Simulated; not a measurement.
**H-SiC-H chair monolayer in a perpendicular field**

Wanted: the out-of-plane response of the H-SiC-H chair monolayer. A positive field points along +c.

Method: plane-wave DFT, PBE-D3(BJ), built-in PAW, in the first sound run; inputs show where later runs differ.

### Step 1. The structure

The cell holds 4 atoms: 2 H, 1 C and 1 Si. Cell: a = 3.086 Å, b = 3.086 Å, c = 37.213 Å, α = 90.0°, β = 90.0°, γ = 120.0°. Vacuum lies along c.

### Step 2. Relaxation

The starting cell is a guess, so the in-plane lattice and the atoms are relaxed first, with the slab cut off from its images along the normal.

input.yaml

```yaml
crystal:
  lattice:
    - [3.0855, 0.0, 0.0]
    - [-1.54275, 2.6721213834, 0.0]
    - [0.0, 0.0, 37.2133333312]
  atoms:
    - { symbol: H, position: [0.6666666667, 0.3333333333, 0.458169115] }
    - { symbol: C, position: [0.6666666667, 0.3333333333, 0.4869222501] }
    - { symbol: Si, position: [0.3333333333, 0.6666666667, 0.5036725188] }
    - { symbol: H, position: [0.3333333333, 0.6666666667, 0.541830885] }
  periodic: [true, true, false]
kpoints:
  mp_grid: { grid: [12, 12, 1] }
hamiltonian:
  xc: pbe
  dispersion: d3bj
scf:
  occupations: { method: fermi_dirac, width: 0.05 }
  convergence: { dr2_threshold: 1.0e-09 }
relax:
  f_tol: 0.004
  max_steps: 90
  cell: {}
output:
  write_potential: true
  write_density: true
  volumetric_format: npy
```

Run with:

```sh
> dft run input.yaml --threads 2 --pin off --max-ram 3072MiB --backend cpu --events-out ev --progress --plain --runs-dir out
```

Numbers of over 12 decimals in the logs are rounded to 6 here.

What it wrote:

```text
Warning: relax.cell: scf.convergence.dr2_threshold = 1e-9 eV is looser than the 2.32612896704e-10 eV advised for a relaxation that steers and ends on the stress (1e-10 eV for each atom of the cell: 4, times the square of relax.cell.stress_2d_tol = 0.05 N/m over 13.1 Å (the atoms' height at the walk's start and 5 Å past either face), 3.813e-2 GPa, over a crystal's default 0.05). What an SCF threshold leaves in a stress goes as its square root, and in the free energy as the threshold itself, and one threshold admits the most on a small cell: [figures from the program's tests cut] Set scf.convergence.dr2_threshold to 2.32612896704e-10 eV or tighter. [rest of the remark cut]
Engine: dft, x86_64-unknown-linux-gnu
Pseudopotentials: kind: paw
Pseudopotential: H, paw, valence charge 1, recommended cutoff 420 eV (normal), H.paw
Pseudopotential: C, paw, valence charge 4, recommended cutoff 420 eV (normal), C.paw
Pseudopotential: Si, paw, valence charge 4, recommended cutoff 420 eV (normal), Si.paw
Functional definition: PBE
  parameter kappa = 0.804
  parameter beta = 0.066725
  exchange = pbe_x(kappa = kappa, mu = beta*pi^2/3)
  correlation = pbe_c(beta = beta)
Crystal: 4 atoms, lattice volume = 306.818 Å³
Basis set: ecut = 420 eV, 5981 PW (Γ), exchange–correlation on 48×48×500 points (8 copies of the dense FFT grid, shifted against one another)
Bands: 9, of which v1, the nominal top of the filled ones, is band 5 counted from 1 (4 counted from 0)
Symmetry: 6 space group operations
Space group: P3m1 (ITA 156), of the structure as read, at distance tolerance 6.7e-5 Å
k-points: 19 of 144 (time reversal used)
Non-local potential: H, projectors of the file, l = 0: 2, l = 1: 1
Non-local potential: C, projectors of the file, l = 0: 2, l = 1: 2, l = 2: 1
Non-local potential: Si, projectors of the file, l = 0: 2, l = 1: 2, l = 2: 2
PAW form: soft (Blöchl's): semilocal exchange-correlation on the pseudo side does not see the compensation charge
PAW one-centre angular grid: H, 110 points (default); XC on 64 Gauss nodes
PAW one-centre angular grid: C, 110 points (default); XC on 64 Gauss nodes
PAW one-centre angular grid: Si, 110 points (default); XC on 64 Gauss nodes
Initial density: superposition of atomic densities (neutral atoms: chi_scale 0, normalization atom), corrected by the library's trained network
Initial wavefunctions: pseudopotential atomic-orbital guess
Functional: x = pbe(κ = 0.804, μ = 0.219515), c = pbe(β = 0.066725)
SCF iter   1: F=—  HF=-919.257996 eV  |F-HF|=—  |Δ(HF+E_count)|=         —  Δρ=1.33e-3  dr2=1.24e-2  ethr=1.77e-3  ⟨swp⟩=11.1  Hψ=2178  notcnv=0
preconditioner: auto → Resta (q_TF=auto, 1.542 Å⁻¹)  ε∞=1.3  [insulator: Δε(μ)=3.690 eV  Ē_g=11.686 eV  σ=0.050 eV  W_gap=1.00  n_scr=18 (ndim 8)  ℏωp=6.7 eV  f_vac=0.824  D(μ)=0.00/eV (n_scr^D=0)  ε∞_Penn≈1.3  vacuum switching on, ρ_ref=9.9e-3 e/Å³]
SCF iter   2: F=—  HF=-919.259410 eV  |F-HF|=—  |Δ(HF+E_count)|=   1.41e-3  Δρ=5.04e-4  dr2=4.54e-3  ethr=1.24e-4  ⟨swp⟩=4.0  Hψ=538  notcnv=0
SCF iter   3: F=—  HF=-919.259025 eV  |F-HF|=—  |Δ(HF+E_count)|=   3.85e-4  Δρ=3.40e-4  dr2=8.51e-4  ethr=4.54e-5  ⟨swp⟩=3.4  Hψ=347  notcnv=0
SCF iter   4: F=—  HF=-919.259096 eV  |F-HF|=—  |Δ(HF+E_count)|=   7.10e-5  Δρ=1.65e-4  dr2=1.99e-4  ethr=8.51e-6  ⟨swp⟩=2.9  Hψ=295  notcnv=0
SCF iter   5: F=—  HF=-919.259125 eV  |F-HF|=—  |Δ(HF+E_count)|=   2.97e-5  Δρ=5.07e-5  dr2=1.39e-5  ethr=1.99e-6  ⟨swp⟩=2.8  Hψ=326  notcnv=0
SCF iter   6: F=—  HF=-919.259150 eV  |F-HF|=—  |Δ(HF+E_count)|=   2.47e-5  Δρ=1.02e-5  dr2=2.97e-7  ethr=1.39e-7  ⟨swp⟩=2.9  Hψ=335  notcnv=0
SCF iter   7: F=—  HF=-919.259140 eV  |F-HF|=—  |Δ(HF+E_count)|=   1.05e-5  Δρ=4.18e-6  dr2=5.55e-8  ethr=2.97e-9  ⟨swp⟩=2.7  Hψ=303  notcnv=0
SCF iter   8: F=—  HF=-919.259140 eV  |F-HF|=—  |Δ(HF+E_count)|=   1.40e-8  Δρ=9.97e-7  dr2=3.00e-9  ethr=5.55e-10  ⟨swp⟩=2.6  Hψ=310  notcnv=0
SCF iter   9: F=-919.259140 eV  HF=-919.259140 eV  |F-HF|=1.38e-10  |Δ(HF+E_count)|=  4.25e-10  Δρ=2.95e-7  dr2=2.55e-10  ethr=1.00e-11  ⟨swp⟩=10.8  Hψ=1127  notcnv=0
SCF 1 converged in 9 iterations: F = -919.259140 eV  dr2 = 2.55e-10
  greatest PAW one-centre occupation: 0.649 electrons in one spin orbital (limit 2), on the C atom at site 1 (counted from 0), in its partial waves of l = 0
relax step   1: F+E_penalty+E_count = -919.25913952 eV  Δ(F+E_penalty+E_count) = +0.000e0 eV  max|allowed force component| = 2.121e0 eV/Å  Δτ_max = 0.0000 Å  P = +0.699 N/m  Ω = 306.818 Å³  fix = [c, alpha, beta]  reactions: c +0.000 N/m  (9 SCF iters, accepted)
Crystal: 4 atoms, lattice volume = 311.651 Å³
Basis set: ecut = 420 eV, 6065 PW (Γ), exchange–correlation on 48×48×500 points (8 copies of the dense FFT grid, shifted against one another)
Initial density: handed on by an earlier stage of this run
Initial wavefunctions: those handed on with the density
iter 1 solved again at ethr=2.80e-4 eV; its pass at ethr=3.10e-3 eV (dr2=2.80e-2 eV) is discarded
SCF iter   1: F=—  HF=-919.344355 eV  |F-HF|=—  |Δ(HF+E_count)|=         —  Δρ=2.12e-3  dr2=2.80e-2  ethr=2.80e-4  ⟨swp⟩=1.9  Hψ=1779  notcnv=0
preconditioner: auto → Resta (q_TF=auto, 1.538 Å⁻¹)  ε∞=1.3  [insulator: Δε(μ)=3.664 eV  Ē_g=11.418 eV  σ=0.050 eV  W_gap=1.00  n_scr=18 (ndim 8)  ℏωp=6.7 eV  f_vac=0.836  D(μ)=0.00/eV (n_scr^D=0)  ε∞_Penn≈1.3  vacuum switching on, ρ_ref=9.5e-3 e/Å³]
SCF iter   2: F=—  HF=-919.338739 eV  |F-HF|=—  |Δ(HF+E_count)|=   5.62e-3  Δρ=1.19e-3  dr2=7.78e-3  ethr=2.80e-4  ⟨swp⟩=4.9  Hψ=510  notcnv=0
SCF iter   3: F=—  HF=-919.337095 eV  |F-HF|=—  |Δ(HF+E_count)|=   1.64e-3  Δρ=5.51e-4  dr2=6.42e-4  ethr=7.78e-5  ⟨swp⟩=2.8  Hψ=369  notcnv=0
SCF iter   4: F=—  HF=-919.337048 eV  |F-HF|=—  |Δ(HF+E_count)|=   4.64e-5  Δρ=1.42e-4  dr2=6.09e-5  ethr=6.42e-6  ⟨swp⟩=2.7  Hψ=303  notcnv=0
SCF iter   5: F=—  HF=-919.336992 eV  |F-HF|=—  |Δ(HF+E_count)|=   5.65e-5  Δρ=3.57e-5  dr2=3.23e-6  ethr=6.09e-7  ⟨swp⟩=2.7  Hψ=295  notcnv=0
SCF iter   6: F=—  HF=-919.336994 eV  |F-HF|=—  |Δ(HF+E_count)|=   2.07e-6  Δρ=8.12e-6  dr2=5.03e-7  ethr=3.23e-8  ⟨swp⟩=2.9  Hψ=314  notcnv=0
SCF iter   7: F=—  HF=-919.336979 eV  |F-HF|=—  |Δ(HF+E_count)|=   1.49e-5  Δρ=1.53e-6  dr2=1.85e-8  ethr=5.03e-9  ⟨swp⟩=2.9  Hψ=269  notcnv=0
SCF iter   8: F=-919.336979 eV  HF=-919.336979 eV  |F-HF|=1.02e-10  |Δ(HF+E_count)|=  6.49e-10  Δρ=3.43e-7  dr2=5.02e-10  ethr=1.00e-11  ⟨swp⟩=9.9  Hψ=1402  notcnv=0
SCF 2 converged in 8 iterations: F = -919.336979 eV  dr2 = 5.02e-10
  greatest PAW one-centre occupation: 0.647 electrons in one spin orbital (limit 2), on the C atom at site 1 (counted from 0), in its partial waves of l = 0
[...]
SCF iter   2: F=—  HF=-919.347366 eV  |F-HF|=—  |Δ(HF+E_count)|=   1.08e-3  Δρ=5.45e-4  dr2=4.87e-4  ethr=4.34e-5  ⟨swp⟩=2.8  Hψ=300  notcnv=0
SCF iter   3: F=—  HF=-919.347304 eV  |F-HF|=—  |Δ(HF+E_count)|=   6.24e-5  Δρ=1.93e-4  dr2=9.47e-5  ethr=4.87e-6  ⟨swp⟩=3.0  Hψ=315  notcnv=0
SCF iter   4: F=—  HF=-919.347252 eV  |F-HF|=—  |Δ(HF+E_count)|=   5.19e-5  Δρ=4.57e-5  dr2=1.24e-5  ethr=9.47e-7  ⟨swp⟩=2.6  Hψ=275  notcnv=0
SCF iter   5: F=—  HF=-919.347251 eV  |F-HF|=—  |Δ(HF+E_count)|=   1.15e-6  Δρ=2.06e-5  dr2=1.06e-6  ethr=1.24e-7  ⟨swp⟩=2.6  Hψ=267  notcnv=0
SCF iter   6: F=—  HF=-919.347237 eV  |F-HF|=—  |Δ(HF+E_count)|=   1.39e-5  Δρ=4.12e-6  dr2=4.77e-8  ethr=1.06e-8  ⟨swp⟩=2.8  Hψ=292  notcnv=0
SCF iter   7: F=—  HF=-919.347237 eV  |F-HF|=—  |Δ(HF+E_count)|=   3.76e-8  Δρ=7.13e-7  dr2=1.42e-9  ethr=4.77e-10  ⟨swp⟩=2.8  Hψ=279  notcnv=0
SCF iter   8: F=-919.347237 eV  HF=-919.347237 eV  |F-HF|=1.24e-11  |Δ(HF+E_count)|=   3.84e-9  Δρ=1.72e-7  dr2=6.79e-11  ethr=1.00e-11  ⟨swp⟩=10.8  Hψ=1168  notcnv=0
SCF 3 converged in 8 iterations: F = -919.347237 eV  dr2 = 6.79e-11
  greatest PAW one-centre occupation: 0.646 electrons in one spin orbital (limit 2), on the C atom at site 1 (counted from 0), in its partial waves of l = 0
relax step   3: F+E_penalty+E_count = -919.34723680 eV  Δ(F+E_penalty+E_count) = -1.026e-2 eV  max|allowed force component| = 1.124e-1 eV/Å  Δτ_max = 0.0249 Å  P = -0.009 N/m  Ω = 311.485 Å³  energy of the carried Pulay correction = -1.045e-3 eV  fix = [c, alpha, beta]  reactions: c -0.000 N/m  (8 SCF iters, accepted)
[...]
relax step   4: F+E_penalty+E_count = -919.34736504 eV  Δ(F+E_penalty+E_count) = -1.282e-4 eV  max|allowed force component| = 3.887e-3 eV/Å  Δτ_max = 0.0026 Å  P = -0.032 N/m  Ω = 311.743 Å³  energy of the carried Pulay correction = -1.103e-3 eV  fix = [c, alpha, beta]  reactions: c -0.000 N/m  (6 SCF iters, accepted)
Initial wavefunctions: pseudopotential atomic-orbital guess (no wavefunctions were taken with the density)
iter 1 solved again at ethr=1.24e-6 eV; its pass at ethr=3.10e-3 eV (dr2=1.24e-4 eV) is discarded
SCF iter   1: F=—  HF=-919.347729 eV  |F-HF|=—  |Δ(HF+E_count)|=         —  Δρ=4.94e-5  dr2=3.94e-7  ethr=1.24e-6  ⟨swp⟩=4.7  Hψ=2823  notcnv=0
eigensolver tolerance schedule: the retry pair's looser diagonalisation over-reported the residual by 313.66 of it (diagonalisation noise at 0.14 of the residual, at the tolerance the schedule requests for it); recorded, not acted on — ethr = c·dr2/N_el stays at c = 1.0e-1
preconditioner: auto → Resta (q_TF=auto, 1.538 Å⁻¹)  ε∞=1.3  [insulator: Δε(μ)=3.719 eV  Ē_g=11.404 eV  σ=0.050 eV  W_gap=1.00  n_scr=18 (ndim 8)  ℏωp=6.7 eV  f_vac=0.834  D(μ)=0.00/eV (n_scr^D=0)  ε∞_Penn≈1.3  vacuum switching on, ρ_ref=9.4e-3 e/Å³]
SCF iter   2: F=—  HF=-919.348184 eV  |F-HF|=—  |Δ(HF+E_count)|=   4.56e-4  Δρ=2.48e-5  dr2=9.38e-8  ethr=3.94e-9  ⟨swp⟩=3.8  Hψ=380  notcnv=0
SCF iter   3: F=—  HF=-919.348484 eV  |F-HF|=—  |Δ(HF+E_count)|=   3.00e-4  Δρ=3.25e-6  dr2=4.93e-8  ethr=9.38e-10  ⟨swp⟩=2.8  Hψ=347  notcnv=0
SCF iter   4: F=—  HF=-919.348495 eV  |F-HF|=—  |Δ(HF+E_count)|=   1.13e-5  Δρ=8.85e-7  dr2=1.16e-9  ethr=4.93e-10  ⟨swp⟩=2.6  Hψ=266  notcnv=0
iter 5 met the thresholds in force, and the SCF goes on: an eigenvalue changes by 2.31 meV, over its tolerance of 1.03 meV (output.eigenvalues, Limitations)
SCF iter   5: F=-919.348497 eV  HF=-919.348497 eV  |F-HF|=7.85e-8  |Δ(HF+E_count)|=   1.90e-6  Δρ=2.00e-7  dr2=4.51e-11  ethr=1.00e-11  ⟨swp⟩=19.0  Hψ=1893  notcnv=0
iter 6 met the thresholds in force, and the SCF goes on: an eigenvalue changes by 6.46 meV, over its tolerance of 1.00 meV (output.eigenvalues, Limitations)
SCF iter   6: F=-919.348497 eV  HF=-919.348497 eV  |F-HF|=1.31e-8  |Δ(HF+E_count)|=   6.54e-8  Δρ=3.60e-8  dr2=3.03e-12  ethr=1.00e-12  ⟨swp⟩=8.2  Hψ=1177  notcnv=0
Mixer restart at iter 6: flushing history
SCF iter   7: F=-919.348497 eV  HF=-919.348497 eV  |F-HF|=2.27e-13  |Δ(HF+E_count)|=   1.31e-8  Δρ=3.33e-8  dr2=4.95e-12  ethr=1.00e-12  ⟨swp⟩=7.8  Hψ=1042  notcnv=0
SCF 5 converged in 7 iterations: F = -919.348497 eV  dr2 = 4.95e-12
relax step   5: F+E_penalty+E_count = -919.34849703 eV  Δ(F+E_penalty+E_count) = -1.132e-3 eV  max|allowed force component| = 3.637e-3 eV/Å  Δτ_max = 0.0000 Å  P = -0.015 N/m  Ω = 311.743 Å³  fix = [c, alpha, beta]  reactions: c -0.000 N/m  stress off target by 1.52e-2 N/m on what of the cell is left free  SCF on the basis re-selected at this cell (its energy is not comparable with the rows above)  (7 SCF iters)
basis re-selected at this cell: Δ(F+E_penalty+E_count) = -1.132e-3 eV, ΔP = +0.017 N/m vs the last step (what re-selecting the basis moved, of the pressure what is left beyond the Pulay correction that the steps carried, after the strain that the cell walked since its last selection, with what the two solves' SCF thresholds leave and, on support functions, any second-order correction that the steps lacked; it is no m [...]
SCF converged after 7 iterations
an eigenvalue changed by more than its tolerance at an iteration that met the thresholds in force, so the SCF went on 2 times, its first undamped step at iteration 6: the last check found none over its tolerance
Free energy (F): -919.348497 eV
Harris-Foulkes:  -919.348497 eV  (|F-HF|=2.27e-13)
Internal energy: -919.348497 eV  (E = F + TS)
E sigma→0 (E₀):  -919.348497 eV
Fermi energy:    -3.472006 eV
--- Per-component energies (eV) ---
  E_band       = -105.866655
  E_kinetic    = 161.120055
  E_local      = -9124.609592  (includes V_loc(G=0)·N_el)
  E_nonlocal   = 55.579402
  E_hartree    = 4471.869150
  E_xc         = -122.432679
  E_vxc        = -131.024192  (∫ρ·V_xc dr)
  E_paw        = -613.284644  (= ΣΔE_a)
  E_vpaw       = -10.668106  (= ΣTr[D̂ρ^β])
  E_aug_tail   = -0.002565  (compensation charges beyond the density's cutoff)
  E_ewald      = 4252.755476
  E_disp       = -0.343100  (pairwise vdW)
  E_smearing   = -0.000000  (= −TS)
  E_closure    = -0.000000  (closes the sum)
  Σ components = -919.348497   (vs F -919.348497, Δ=0.00e0)
--- Forces (eV/Å), atoms counted from 1 ---
  atom   1  H      0.00000000    -0.00000000     0.00166079
  atom   2  C      0.00000000     0.00000000    -0.00146115
  atom   3  Si    -0.00000000    -0.00000000    -0.00363705
  atom   4  H     -0.00000000     0.00000000     0.00343529
  max |Σ_I F_I| component: 2.13e-6 eV/Å
--- 2D stress c σ (N/m, compression-positive) ---
       -0.015183      -0.000000       0.000000
       -0.000000      -0.015183       0.000000
        0.000000       0.000000      -0.000000
  P = ½ c Tr σ = -0.0152 N/m
--- Band table (eV; the first three rows and the last of 19) ---
  k-point 0: bands = ["-18.8000", "-12.4128", "-7.7493", "-5.3544", "-5.3544", "-1.6125 (-1.6126°)", "-0.7074", "-0.1538", "0.2580"]
  k-point 1: bands = ["-18.6930", "-12.3340", "-7.7158", "-5.9120", "-5.5004", "-1.4844 (-1.4844°)", "-0.5643", "-0.0110", "0.3697"]
  k-point 2: bands = ["-18.3778", "-12.1158", "-7.6838", "-7.1066", "-5.8594", "-1.1212 (-1.1212°)", "-0.1378", "0.4099", "0.5863"]
  k-point 18: bands = ["-15.8372", "-12.0666", "-9.8817", "-9.2946", "-7.5002", "-0.0961", "1.8679", "1.9404", "4.1610"]
  ° read free of the cell's end (the report's vacuum.weakly_bound_levels)
--- Relaxed structure (4 steps of the walk, 4 accepted, 1 SCFs on fresh bases) ---
  F+E_penalty+E_count = -919.34849703 eV   max|allowed force component| = 3.637e-3 eV/Å   (the final SCF, on the basis selected at the relaxed cell)
  cell:  # Å, volume = 311.7433 Å³
    - [3.110169, 0.0, 0]
    - [-1.555085, 2.693485, 0]
    - [0, 0, 37.2133333312]
  atoms:
    - { symbol: H, position: [0.666667, 0.333333, 0.457554] }
    - { symbol: C, position: [0.666667, 0.333333, 0.487280] }
    - { symbol: Si, position: [0.333333, 0.666667, 0.502788] }
    - { symbol: H, position: [0.333333, 0.666667, 0.542973] }
```

Elapsed: 14 s, on 2 threads of AMD EPYC 7B13 (Zen 3), shared host; peak memory 0.55 GiB.

Relaxation path:

```
step  energy less that of the first step (eV)  largest force component (eV/Å)  volume (Å³)
   1                                   0.0000                          2.1213       306.82
   2                                  -0.0778                          0.5152       311.65
   3                                  -0.0881                          0.1124       311.48
   4                                  -0.0882                          0.0039       311.74
  5*                                  -0.0894                          0.0036       311.74
```

Relaxation steps marked * repeat the geometry before them on a plane-wave basis chosen anew for their cell, so energy and pressure can jump there.

The run keeps the 6 symmetry operations that it works with, so distortions that break them were not tested.

```
cell as run  before  after  change
      a (Å)   3.086  3.110  +0.8 %
      b (Å)   3.086  3.110  +0.8 %
```

The atoms that moved most (Å, along periodic axes as changes of fractional coordinates times the final cell, across vacuum about the mean position):

```
atom     dx     dy      dz  length
  H4  0.000  0.000   0.043   0.043
 Si3  0.000  0.000  -0.033   0.033
  H1  0.000  0.000  -0.023   0.023
  C2  0.000  0.000   0.013   0.013
```

The relaxed structure:

```xyz
4
Lattice="3.1102 0.0000 0.0000 -1.5551 2.6935 0.0000 0.0000 0.0000 37.2133" Properties=species:S:1:pos:R:3
H     1.5551    0.8978   17.0271
C     1.5551    0.8978   18.1333
Si    0.0000    1.7957   18.7104
H     0.0000    1.7957   20.2059
```

This step gave:

```
gap on the k-mesh : 3.742 eV
```

The lattice constant a goes from 3.086 to 3.110 Å.

[end of part 1 of 4]

[Logs are printed without paths, hosts, clocks, repeated set-up lines and the standing remarks that a program may print on its own settings, such as how far it seeks lower states.]

[Hosts, paths, dates, database ids (printed as entryN), source tags and the programs' standing remarks are cut or masked in the printed files.]

[Maps of the electrostatic potential energy from the program leave out the sawtooth potential of an applied field or a dipole correction, so their vacuum need not be flat; planar profiles and work functions include it.]
